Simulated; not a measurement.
# Gaps and forces of random alloy of the tetragonal HfO2 with Si on Hf sites line, x = 0.1562 (96 atoms) up the ladder of functionals, part 3 of 3

What does exact exchange change in random alloy of the tetragonal HfO2 with Si on Hf sites line, x = 0.1562 (96 atoms)?

Kohn-Sham DFT, PBE, PAW (set soft_2), plane waves.

The cell: 27 Hf, 5 Si and 64 O. The host structure and its lattice constant were typed by rule, without a check against the phase diagram. Only the Γ point is sampled, in a cell whose shortest periodic width is 10 Å. Spin–orbit coupling is left out.

So far. Step 6 (Functional PBEsol): Forces differ from the reference by 45 meV/Å r.m.s., 5.1 % of their size; the pressure by -7.6 GPa and the gap by -0.028 eV. Step 7 (Other settings): Forces differ from the reference by 0.24 meV/Å r.m.s., 0.028 % of their size.

### 8. Cost against change

Each row is set against the plane-wave reference (Kohn-Sham DFT, PBE, PAW (set soft_2), plane waves; r.m.s. force component 0.872 eV/Å). Energies are set beside the reference only for runs with its functional, potentials and electron count. Times are for 4 threads of AMD EPYC 7B13 (Zen 3), shared host. The reference's time includes grids, which some other runs skip.

```tsv
run	Δ force, r.m.s. (meV/Å)	share of r.m.s. force (%)	Δ energy (meV/atom)	Δ pressure (GPa)	Δ gap (eV)	cycles	time	host memory (GiB)
reference	-	-	-	-	-	10	43 s	2.0
functional HSE06	105	12.1	-	-6.86	1.40	21	10 min	5.1
functional r2SCAN (500 eV)	70.4	8.07	-	-6.17	0.509	10	63 s	3.6
functional LDA	90.1	10.3	-	-13.9	-0.0859	10	32 s	1.9
functional PBEsol	44.9	5.14	-	-7.60	-0.0277	10	33 s	2.0
scf.convergence.dr2_threshold = 1e-05, scf.lower_state_search = "standard" and scf.mixing.preconditioner = "kerker"	0.244	0.028	0	5.0e-4	1.0e-4	12	35 s	2.0
```

### 9. The reference in detail

The comparisons rest on this run, so its electronic structure is set out here.

Length of the force by element:

```tsv
element	coordination	atoms	mean length of the force (eV/Å)	spread	least	most
Hf	all	27	0.868	0.366	0.0935	1.69
O	all	64	1.31	1.14	0.164	3.71
Si	all	5	0.625	0.309	0.127	1.10
```

Löwdin charges by element (they lack the spilled electrons, 0.034 e an atom on average):

```tsv
element	coordination	atoms	mean charge (e)	spread	least	most
Hf	all	27	1.44	0.0081	1.42	1.45
O	all	64	-0.663	0.0081	-0.679	-0.642
Si	all	5	1.39	0.0049	1.38	1.40
```

States in the cell by windows of 1 eV, zero at the Fermi level; the larger projections on atomic orbitals stand beside the total:

```tsv
from (eV)	to (eV)	total	O p	Hf d	Hf f
-14	-11	0.0	0.0	0.0	0.0
-11	-10	311.1	1.2	0.1	309.3
-10	-9	66.9	0.3	0.0	66.4
-9	-8	0.0	0.0	0.0	0.0
-8	-7	4.0	2.0	0.3	0.0
-7	-6	6.0	3.1	0.4	0.1
-6	-5	17.3	11.6	3.2	0.1
-5	-4	63.2	45.4	13.1	0.2
-4	-3	67.6	51.3	10.6	0.3
-3	-2	81.7	68.0	8.5	0.4
-2	-1	59.1	52.1	4.2	0.3
-1	0	83.3	76.1	4.9	0.3
0	1	1.9	1.8	0.0	0.0
1	2	0.0	0.0	0.0	0.0
2	3	8.8	3.4	1.2	0.0
3	4	1.2	0.5	0.2	0.0
4	5	3.5	0.3	3.0	0.0
```

The curve was stored every 0.10 eV, coarse against its broadening of 0.08 eV, so these counts are rough.

With fixed occupations the program's Fermi level is the highest filled level; weight inside the gap is the broadening of levels at its edges.

Between -26 and -14 eV lie 128 more states.

The stored curve holds about 890 of the 1106 electrons; the rest, give or take the few that broadening carries across the Fermi level, lie in deeper levels below its range.

The levels nearest the highest filled one (over half full), pooled over k-points and spins:

```tsv
level less the highest filled one (eV)	occupation
-0.127	2
-0.103	2
-0.0549	2
-0.042	2
-0.0175	2
0	2
2.21	0
2.71	0
2.75	0
2.88	0
3.03	0
4.83	0
```

Electrostatic potential energy in the ac plane at fractional y = 0.124, with atoms of Si and Hf within 0.2 Å of it. With pseudopotentials it is smooth inside the atoms' cores, unlike the true potential.

Ten even steps from '0' (-26 eV) to '9' (19 eV), each cell a mean:
```
9999876568999999998765689999
9999741015899999997410158999
9998610102799999986101027999
9998610003799999986200037999
9999852236899999998532368999
8899987778999889999877789998
5689999999987656899999999875
0158999999973101589999999730
1037999999861010279999998510
0047999999862000379999998620
2478999999985223689999999853
7899999999998777899988999987
9999987789999999998755689999
9999851137999999997300158999
9999710005899999985101037999
9999720005899999986200037999
9999863257999999998532468999
8999998889999889999877889999
5689999999987556899999999876
0258999999973001589999999731
1037999999851010379999998510
0037999999862000379999998610
2368999999985324689999999852
7789999899998778899988999987
```
Columns run along a (10.0 Å; values clipped at the 3rd and 97th percentile), rows up along c (10.3 Å). Atoms in or near the plane, at fractional coordinates: Si at (0.25, 0.37), Hf at (0.00, 0.12), Hf at (0.25, 0.87), Hf at (0.00, 0.63), Hf at (0.75, 0.38), Hf at (0.50, 0.13), Hf at (0.75, 0.87), Hf at (0.50, 0.62).

Valence density in the ac plane at fractional y = 0.124, with atoms of Si and Hf within 0.2 Å of it. It is the smooth field of the valence electrons, not physical close to the nuclei.

Ten steps, logarithmic in the rise over the least value, from '_' (0 e/Å³) to '@' (28 e/Å³), each cell a mean:
```
________....::::::....______________....::--::....______
________..==**##**--..______________..==**##**--..______
________::**@@@@%%++..______________::**@@@@%%++..______
________::++%%@@##==..______________::++%%@@##==..______
________..--++++==::..______________..--++++==::..______
______................____________................______
--::....______________....::--::....____________......::
##**--..______________..==####**--..______________..==##
@@%%==..______________::**@@@@%%++..______________::**@@
@@##==..______________::++%%@@##==..______________::**%%
++==::..______________..--++++==::..______________..--++
........__________________............__________........
________....____....________________....::--::....______
________............________________..==####**--..______
________....____....________________::**@@@@%%++..______
________....____....________________::++%%@@##==..______
________............________________..--++++==::..______
______......________..____________............__________
::::....______________....::--::....______________....::
##**--..______________..==####**--..______________..==**
@@%%==..______________::**@@@@%%==..______________::**@@
@@##==..______________::**%%@@##==..______________::**%%
**==::..______________..--++++==::..______________..--++
........____________............__..____________........
```
Columns run along a (10.0 Å), rows up along c (10.3 Å). Atoms in or near the plane, at fractional coordinates: Si at (0.25, 0.37), Hf at (0.00, 0.12), Hf at (0.25, 0.87), Hf at (0.00, 0.63), Hf at (0.75, 0.38), Hf at (0.50, 0.13), Hf at (0.75, 0.87), Hf at (0.50, 0.62).

Mean Löwdin charges: Hf +1.44, O -0.66, Si +1.39 e.

### 10. Distances and neighbours

Bonds and neighbours are counted at the geometry of the runs.

Density 9.52 g/cm³, 10.87 Å³ an atom.

g(r), total and by pair (bins of 0.2 Å):

```tsv
r (Å)	total	O-O	O-Hf	O-Si	Hf-Hf	Hf-Si	Si-Si
1.90	0.07	0.00	0.12	0.33	0.00	0.00	0.00
2.10	2.66	0.00	6.01	5.79	0.00	0.00	0.00
2.30	1.97	0.00	4.51	3.99	0.00	0.00	0.00
2.50	2.35	5.05	0.16	0.66	0.00	0.00	0.00
2.70	0.38	0.85	0.00	0.00	0.00	0.00	0.00
2.90	0.00	0.00	0.00	0.00	0.00	0.00	0.00
3.10	0.03	0.06	0.00	0.00	0.00	0.00	0.00
3.30	1.06	2.39	0.00	0.00	0.00	0.00	0.00
3.50	1.70	2.01	0.00	0.00	7.09	8.05	5.25
3.70	0.56	0.05	0.00	0.00	4.93	4.43	4.99
3.90	0.56	1.10	0.14	0.16	0.00	0.00	0.00
4.10	2.25	0.53	4.55	4.58	0.00	0.00	0.00
4.30	1.98	1.64	2.85	2.79	0.00	0.00	0.00
4.50	1.04	1.05	1.28	1.28	0.00	0.00	0.00
4.70	0.00	0.00	0.00	0.00	0.00	0.00	0.00
4.90	0.15	0.23	0.00	0.00	0.41	0.50	0.00
5.10	0.80	1.21	0.00	0.00	2.30	2.75	0.00
5.30	1.19	1.00	1.66	1.45	0.21	0.34	0.00
5.50	0.91	0.17	1.85	2.03	0.00	0.00	0.00
5.70	2.08	3.09	1.59	1.62	0.00	0.00	0.00
5.90	0.45	1.01	0.00	0.00	0.00	0.00	0.00
6.10	0.75	0.64	0.00	0.00	4.31	3.89	4.37
6.30	1.43	2.20	0.03	0.10	3.78	4.08	4.27
6.50	1.83	0.85	3.27	3.23	0.00	0.00	0.00
6.70	0.42	0.00	0.94	0.92	0.00	0.00	0.00
6.90	0.24	0.00	0.53	0.51	0.00	0.00	0.00
7.10	0.60	0.89	0.01	0.03	1.84	1.69	2.63
7.30	1.85	1.61	2.28	2.13	1.18	1.41	0.00
```

A closer look about Si44, one of the 5 Si atoms: 9 atoms, nearest first, numbered in the order of the input, with positions taken from that point.

```tsv
atom	x	y	z	distance (Å)	Löwdin charge (e)	Fx	Fy	Fz (eV/Å)
Si44	0.00	0.00	0.00	0.00	1.39	0.02	-0.12	0.04
O16	1.23	1.26	-0.98	2.01	-0.66	-2.39	-2.00	0.87
O94	-1.24	-1.27	-1.03	2.05	-0.65	1.60	2.24	1.28
O47	1.25	-1.25	1.04	2.06	-0.66	-2.20	1.95	-1.44
O65	-1.23	1.28	1.06	2.07	-0.66	1.79	-2.24	-1.68
O48	1.24	-1.23	-1.52	2.32	-0.67	-0.06	0.05	-0.21
O3	1.27	1.24	1.57	2.37	-0.66	-0.60	0.36	-0.27
O66	-1.31	1.27	-1.53	2.38	-0.65	-1.76	-2.18	-1.25
O81	-1.28	-1.26	1.56	2.38	-0.67	0.21	0.12	-0.04
```

### 11. Summary of results

- free energy per atom: -4834.4314 eV/atom
- density: 9.521 g/cm³
- pressure: 2.373 GPa
- r.m.s. force component: 0.872 eV/Å
- gap (highest filled to lowest empty level): 2.207 eV
- wall time of the 6 DFT runs: 14 min

In words: In order of size, the gap is 2.12 eV (LDA), 2.18 eV (PBEsol), 2.21 eV (PBE), 2.72 eV (r2SCAN) and 3.61 eV (HSE06). Among the changes of functional, dispersion, potentials or spin set against this reference, functional HSE06 moves the forces most, by 105 meV/Å r.m.s. (12 %). The gap changes by +1.40 eV with HSE06.

Filled and empty levels are parted by 2.21 eV at Γ alone; the mesh holds the band edges only if they fold onto it, so the gap at this level can be narrower or closed.

Caveats: The geometry was built by rule, was displaced at random and isn't relaxed at this level: its force components are 0.87 eV/Å r.m.s. The pressure of 2.4 GPa belongs to a cell and atoms that aren't relaxed at this level.

[Logs are printed without paths, hosts, clocks, repeated set-up lines and the standing remarks that a program may print on its own settings, such as how far it seeks lower states.]

[Hosts, paths, dates, database ids (printed as entryN), source tags and the programs' standing remarks are cut or masked in the printed files.]
